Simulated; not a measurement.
## Ir(111) / 4 layers Pd(111) / Ir(111): conductance against the functional

Wanted: the least effort in the functional that serves for the transmission of Ir(111) / 4 layers Pd(111) / Ir(111).

Main program and level: unnamed code; plane-wave DFT, LDA, PAW files; ballistic transport by layer matching (Landauer), zero bias, in the first sound run; inputs show where later runs differ.

Most raw output is cut from this account.

## (1) Set-up

The cell holds 12 atoms: 8 Ir and 4 Pd. Cell: a = 2.715 Å, b = 2.715 Å, c = 26.954 Å, α = 90.0°, β = 90.0°, γ = 120.0°. It derives from Ir and Pd. Regions: lead, 8 atoms (8 Ir); films, 4 atoms (4 Pd). The structure is stacked along c, and the current runs across the ab planes.

## (2) Rung 1

This rung of a ladder sets the functional to lda, with a cutoff of 420 eV. Energies from -0.27 to 0.27 eV in steps of 0.036 eV cover the slope of the Fermi function at 300 K, so the program can form a conductance.

Contents of input.yaml:

```yaml
crystal:
  lattice:
    - [2.7148657757, 0.0, 0.0]
    - [-1.3574328878, 2.3511427296, 0.0]
    - [0.0, 0.0, 26.9539287047]
  atoms:
    - { symbol: Ir, position: [0.0, 0.0, 0.0411197686] }
    - { symbol: Ir, position: [0.3333333333, 0.6666666667, 0.1233593059] }
    - { symbol: Ir, position: [0.6666666667, 0.3333333333, 0.2055988431] }
    - { symbol: Ir, position: [0.0, 0.0, 0.2878383803] }
    - { symbol: Pd, position: [0.3333333333, 0.6666666667, 0.3717186117] }
    - { symbol: Pd, position: [0.6666666667, 0.3333333333, 0.4572395372] }
    - { symbol: Pd, position: [0.0, 0.0, 0.5427604628] }
    - { symbol: Pd, position: [0.3333333333, 0.6666666667, 0.6282813883] }
    - { symbol: Ir, position: [0.6666666667, 0.3333333333, 0.7121616197] }
    - { symbol: Ir, position: [0.0, 0.0, 0.7944011569] }
    - { symbol: Ir, position: [0.3333333333, 0.6666666667, 0.8766406941] }
    - { symbol: Ir, position: [0.6666666667, 0.3333333333, 0.9588802314] }
kpoints:
  mp_grid: { grid: [13, 13, 1] }
hamiltonian:
  xc: lda
scf:
  occupations: { method: fermi_dirac, width: 0.1 }
output:
  transmission:
    leads: [[0, 1]]
    kmesh: [20, 20]
    e_range: [-0.27, 0.27]
    de: 0.036
```

Command:

```
$ dft run input.yaml --threads 4 --pin off --max-ram 8192MiB --backend cpu --events-out ev --progress --plain --runs-dir out
```

Run time: 25 s. Hardware: 4 threads of Arm Neoverse V2, shared host; peak memory 0.85 GiB; 85 s of CPU time.

Numbers from this step:

| Property | Result |
| --- | --- |
| free energy | -120685.4559 eV |
| energy at zero smearing | -120685.2205 eV |
| Fermi energy | 23.44 eV |
| cell area | 6.383 Å² |
| step of the lead's potential | 11.8 meV |
| ballistic conductance of the lead | 1.80e15 S/m² |
| estimated errors of the lead's conductance | 0, 5.9, 0.2 % (band edges, k-mesh, distance from neutral) |
| lead conductance per cell | 1.483 G₀ |
| conductance of the junction | 7.45e14 S/m² |
| junction conductance per cell | 0.6138 G₀ |
| estimated errors of the junction's conductance | 0.3, 0, 11.1, 10.4, 1.2 % (energy step, band edges, k-mesh, leads' steps, distance from neutral) |
| area resistance that the stack adds (contact term taken off, spin by spin) | 0.7867 fΩ m² |

Per spin. Transmission, zone mean against energy, zero at the Fermi level:

| energy (eV) | transmission, zone mean |
| --- | --- |
| -0.270 | 0.833 |
| -0.234 | 0.829 |
| -0.198 | 0.855 |
| -0.162 | 0.872 |
| -0.126 | 0.786 |
| -0.090 | 0.715 |
| -0.054 | 0.627 |
| -0.018 | 0.614 |
| 0.018 | 0.596 |
| 0.054 | 0.608 |
| 0.090 | 0.579 |
| 0.126 | 0.524 |
| 0.162 | 0.457 |
| 0.198 | 0.459 |
| 0.234 | 0.464 |
| 0.270 | 0.470 |

Per spin. The open channels, zone mean, lead by energy, zero at the Fermi level:

| energy (eV) | open channels, zone mean, lead |
| --- | --- |
| -0.270 | 1.64 |
| -0.234 | 1.64 |
| -0.198 | 1.61 |
| -0.162 | 1.58 |
| -0.126 | 1.46 |
| -0.090 | 1.46 |
| -0.054 | 1.48 |
| -0.018 | 1.48 |
| 0.018 | 1.48 |
| 0.054 | 1.56 |
| 0.090 | 1.56 |
| 0.126 | 1.59 |
| 0.162 | 1.59 |
| 0.198 | 1.69 |
| 0.234 | 1.69 |
| 0.270 | 1.7 |

Transmission over k1 and k2. At -0.0180 eV from the Fermi level (the log's summary may quote the solved energy on the other side of it).

Ten even steps from '0' (0.00) to '9' (1.06):
```
83179559713816888861
11167000761116000006
87690000009678800008
59709999999079580008
45009999999900548008
55009999999990055808
89009998778999009866
17709997666799907711
81609997677679990618
43199998670768999913
88160999767767999061
11177099976667999077
86689009998778999009
58085500999999999005
48008450099999999005
58000859709999999079
88000088769000000967
16000006111670007611
81688886183179559713
48185458184818545818
```
Columns: k1 (b1) from -0.5 to 0.45; rows upwards: k2 (b2) from -0.5 to 0.45.

The lead's potential steps by 12 meV from period to period, small in itself. The program estimates the junction's conductance to 11 % from the k-mesh, 1.2 % from the leads' distance from neutral and 10 % from their steps.

By hand: 1/G − 1/G_lead = 1/0.7451 − 1/1.801 = 0.787 fΩ m² with G in 10¹⁵ S/m².

## (3) Rung 2

This rung of a ladder sets the functional to pbesol, with a cutoff of 420 eV.

This step: plane-wave DFT, PBEsol, PAW files; ballistic transport by layer matching (Landauer), zero bias.

input.yaml: that of step 2 with these lines changed.

```diff
@@ -21,3 +21,3 @@
 hamiltonian:
-  xc: lda
+  xc: pbesol
 scf:
```

Wall time 26 s (4 threads); peak memory 0.86 GiB.

Numbers from this step:

```yaml
free_energy: -122018.9394 eV
energy_at_zero_smearing: -122018.7051 eV
fermi_energy: 23.64 eV
step_of_the_lead_s_potential: 11.7 meV
ballistic_conductance_of_the_lead: 1.79e15 S/m²
estimated_errors_of_the_lead_s_conductance: 0, 5.8, 0.1 % (band edges, k-mesh, distance from neutral)
lead_conductance_per_cell: 1.478 G₀
conductance_of_the_junction: 7.42e14 S/m²
junction_conductance_per_cell: 0.6114 G₀
estimated_errors_of_the_junction_s_conductance: 0.3, 0, 11.1, 15.3, 1.2 % (energy step, band edges, k-mesh, leads' steps, distance from neutral)
area_resistance_that_the_stack_adds_contact_term_taken_off_spin_by_spin: 0.7899 fΩ m²
```

Per spin. The transmission, zone mean by energy, zero at the Fermi level:

| energy (eV) | transmission, zone mean |
| --- | --- |
| -0.270 | 0.824 |
| -0.234 | 0.820 |
| -0.198 | 0.844 |
| -0.162 | 0.865 |
| -0.126 | 0.784 |
| -0.090 | 0.711 |
| -0.054 | 0.625 |
| -0.018 | 0.609 |
| 0.018 | 0.594 |
| 0.054 | 0.603 |
| 0.090 | 0.578 |
| 0.126 | 0.521 |
| 0.162 | 0.454 |
| 0.198 | 0.457 |
| 0.234 | 0.462 |
| 0.270 | 0.469 |

The conductance of the junction is 7.4e14 S/m², 0.40 % under the 7.5e14 S/m² of the last finished run, within the error estimates, leads' steps apart, of 11 and 11 %. The estimate from the leads' steps, 15 %, is larger still.

## (4) Rung 3

This rung of a ladder sets the functional to pbe, with a cutoff of 420 eV.

This step: plane-wave DFT, PBE, PAW files; ballistic transport by layer matching (Landauer), zero bias.

input.yaml: that of step 3 with these lines changed.

```diff
@@ -21,3 +21,3 @@
 hamiltonian:
-  xc: pbesol
+  xc: pbe
 scf:
```

It took 24 s on 4 threads; peak memory 0.86 GiB.

Numbers from this step:

```yaml
free_energy: -123373.8224 eV
energy_at_zero_smearing: -123373.5888 eV
fermi_energy: 23.80 eV
step_of_the_lead_s_potential: 11.8 meV
lead_conductance_per_cell: 1.473 G₀
conductance_of_the_junction: 7.32e14 S/m²
junction_conductance_per_cell: 0.6034 G₀
estimated_errors_of_the_junction_s_conductance: 0.4, 0, 10.8, 13.6, 1.4 % (energy step, band edges, k-mesh, leads' steps, distance from neutral)
area_resistance_that_the_stack_adds_contact_term_taken_off_spin_by_spin: 0.8062 fΩ m²
```

Per spin. Table of transmission, zone mean by energy, zero at the Fermi level:

| energy (eV) | transmission, zone mean |
| --- | --- |
| -0.270 | 0.803 |
| -0.234 | 0.822 |
| -0.198 | 0.832 |
| -0.162 | 0.861 |
| -0.126 | 0.790 |
| -0.090 | 0.711 |
| -0.054 | 0.620 |
| -0.018 | 0.601 |
| 0.018 | 0.582 |
| 0.054 | 0.594 |
| 0.090 | 0.567 |
| 0.126 | 0.509 |
| 0.162 | 0.447 |
| 0.198 | 0.453 |
| 0.234 | 0.458 |
| 0.270 | 0.463 |

The conductance of the junction is 7.3e14 S/m², 1.3 % under the 7.4e14 S/m² of the last finished run, within the error estimates, leads' steps apart, of 11 and 11 %. The estimate from the leads' steps, 14 %, is larger still.

## (5) Rung 4

This rung of a ladder sets the functional to rpbe, with a cutoff of 420 eV.

This step: plane-wave DFT, RPBE, PAW files; ballistic transport by layer matching (Landauer), zero bias.

input.yaml: that of step 4 with these lines changed.

```diff
@@ -21,3 +21,3 @@
 hamiltonian:
-  xc: pbe
+  xc: rpbe
 scf:
```

Wall time 25 s (4 threads); peak memory 0.86 GiB.

This step gave:

```yaml
free_energy: -123512.0683 eV
energy_at_zero_smearing: -123511.8349 eV
fermi_energy: 23.89 eV
step_of_the_lead_s_potential: 11.9 meV
estimated_errors_of_the_lead_s_conductance: 0, 5.7, 0.1 % (band edges, k-mesh, distance from neutral)
lead_conductance_per_cell: 1.471 G₀
conductance_of_the_junction: 7.27e14 S/m²
junction_conductance_per_cell: 0.5993 G₀
estimated_errors_of_the_junction_s_conductance: 0.4, 0, 10.7, 12.7, 1.6 % (energy step, band edges, k-mesh, leads' steps, distance from neutral)
area_resistance_that_the_stack_adds_contact_term_taken_off_spin_by_spin: 0.8147 fΩ m²
```

Per spin. Transmission, zone mean against energy, zero at the Fermi level:

| energy (eV) | transmission, zone mean |
| --- | --- |
| -0.270 | 0.792 |
| -0.234 | 0.821 |
| -0.198 | 0.832 |
| -0.162 | 0.860 |
| -0.126 | 0.790 |
| -0.090 | 0.711 |
| -0.054 | 0.619 |
| -0.018 | 0.598 |
| 0.018 | 0.577 |
| 0.054 | 0.588 |
| 0.090 | 0.561 |
| 0.126 | 0.501 |
| 0.162 | 0.443 |
| 0.198 | 0.451 |
| 0.234 | 0.456 |
| 0.270 | 0.461 |

The conductance of the junction is 7.3e14 S/m², 0.68 % under the 7.3e14 S/m² of the last finished run, within the error estimates, leads' steps apart, of 11 and 11 %. The estimate from the leads' steps, 13 %, is larger still.

## (6) Rung 5, cutoff 500 eV

This rung of a ladder sets the functional to r2scan, with a cutoff of 500 eV.

This step: plane-wave DFT, r2SCAN, PAW files; ballistic transport by layer matching (Landauer), zero bias.

input.yaml: that of step 5 with these lines changed.

```diff
@@ -21,3 +21,3 @@
 hamiltonian:
-  xc: rpbe
+  xc: r2scan
 scf:
```

It took 38 s on 4 threads; peak memory 1.3 GiB.

This step gave:

```
free energy                                                                : -123532.7704 eV
energy at zero smearing                                                    : -123532.5505 eV
Fermi energy                                                               : 23.57 eV
step of the lead's potential                                               : 12.8 meV
ballistic conductance of the lead                                          : 1.75e15 S/m²
estimated errors of the lead's conductance                                 : 0, 5.8, 0.1 % (band edges, k-mesh, distance from neutral)
lead conductance per cell                                                  : 1.440 G₀
conductance of the junction                                                : 7.03e14 S/m²
junction conductance per cell                                              : 0.5794 G₀
estimated errors of the junction's conductance                             : 0.3, 0, 9.9, 12.4, 2.7 % (energy step, band edges, k-mesh, leads' steps, distance from neutral)
area resistance that the stack adds (contact term taken off, spin by spin) : 0.8499 fΩ m²
```

The conductance of the junction is 7.0e14 S/m², 3.3 % under the 7.3e14 S/m² of the last finished run, within the error estimates, leads' steps apart, of 11 and 9.9 %. The estimate from the leads' steps, 12 %, is larger still.

## (7) The ladder

Times are for 4 threads of Arm Neoverse V2, shared host. Results by setting:

| no. | rung | conductance of the junction (S/m²) | area resistance that the stack adds (contact term taken off, spin by spin) (fΩ m²) | time | memory (GiB) |
| --- | --- | --- | --- | --- | --- |
| 1 | lda | 7.45e14 | 0.7867 | 25 s | 0.85 |
| 2 | pbesol | 7.42e14 | 0.7899 | 26 s | 0.86 |
| 3 | pbe | 7.32e14 | 0.8062 | 24 s | 0.86 |
| 4 | rpbe | 7.27e14 | 0.8147 | 25 s | 0.86 |
| 5 | r2scan | 7.03e14 | 0.8499 | 38 s | 1.3 |

The runs together. Table of transmission, zone mean by energy, zero at the Fermi level:

| energy (eV) | lda | pbesol | pbe | rpbe | r2scan |
| --- | --- | --- | --- | --- | --- |
| -0.270 | 0.833 | 0.824 | 0.803 | 0.792 | 0.756 |
| -0.234 | 0.829 | 0.820 | 0.822 | 0.821 | 0.816 |
| -0.198 | 0.855 | 0.844 | 0.832 | 0.832 | 0.827 |
| -0.162 | 0.872 | 0.865 | 0.861 | 0.860 | 0.821 |
| -0.126 | 0.786 | 0.784 | 0.790 | 0.790 | 0.781 |
| -0.090 | 0.715 | 0.711 | 0.711 | 0.711 | 0.702 |
| -0.054 | 0.627 | 0.625 | 0.620 | 0.619 | 0.617 |
| -0.018 | 0.614 | 0.609 | 0.601 | 0.598 | 0.578 |
| 0.018 | 0.596 | 0.594 | 0.582 | 0.577 | 0.543 |
| 0.054 | 0.608 | 0.603 | 0.594 | 0.588 | 0.579 |
| 0.090 | 0.579 | 0.578 | 0.567 | 0.561 | 0.548 |
| 0.126 | 0.524 | 0.521 | 0.509 | 0.501 | 0.481 |
| 0.162 | 0.457 | 0.454 | 0.447 | 0.443 | 0.431 |
| 0.198 | 0.459 | 0.457 | 0.453 | 0.451 | 0.437 |
| 0.234 | 0.464 | 0.462 | 0.458 | 0.456 | 0.442 |
| 0.270 | 0.470 | 0.469 | 0.463 | 0.461 | 0.445 |

## (8) What came out

```yaml
conductance_functional_lda: 0.7451×10¹⁵ S/m²
conductance_functional_pbesol: 0.7422×10¹⁵ S/m²
conductance_functional_pbe: 0.7325×10¹⁵ S/m²
conductance_functional_rpbe: 0.7275×10¹⁵ S/m²
conductance_functional_r2scan: 0.7033×10¹⁵ S/m²
```

What this shows: Over the ladder the conductance spans 5.9 %. The choices span 5.9 % in the conductance and a factor of 1.6 in time; none of them is the reference. Spin-orbit coupling is left out, which matters for Ir. The program's error estimate for the conductance, leads' steps apart, is near 11 %. Pd(111) is compressed by 1.3 % in plane to fit Ir(111), at its own atomic volume.

[Logs are printed without paths, hosts, clocks, repeated set-up lines and the standing remarks that a program may print on its own settings, such as how far it seeks lower states.]

[Hosts, paths, dates, database ids (printed as entryN), source tags and the programs' standing remarks are cut or masked in the printed files.]
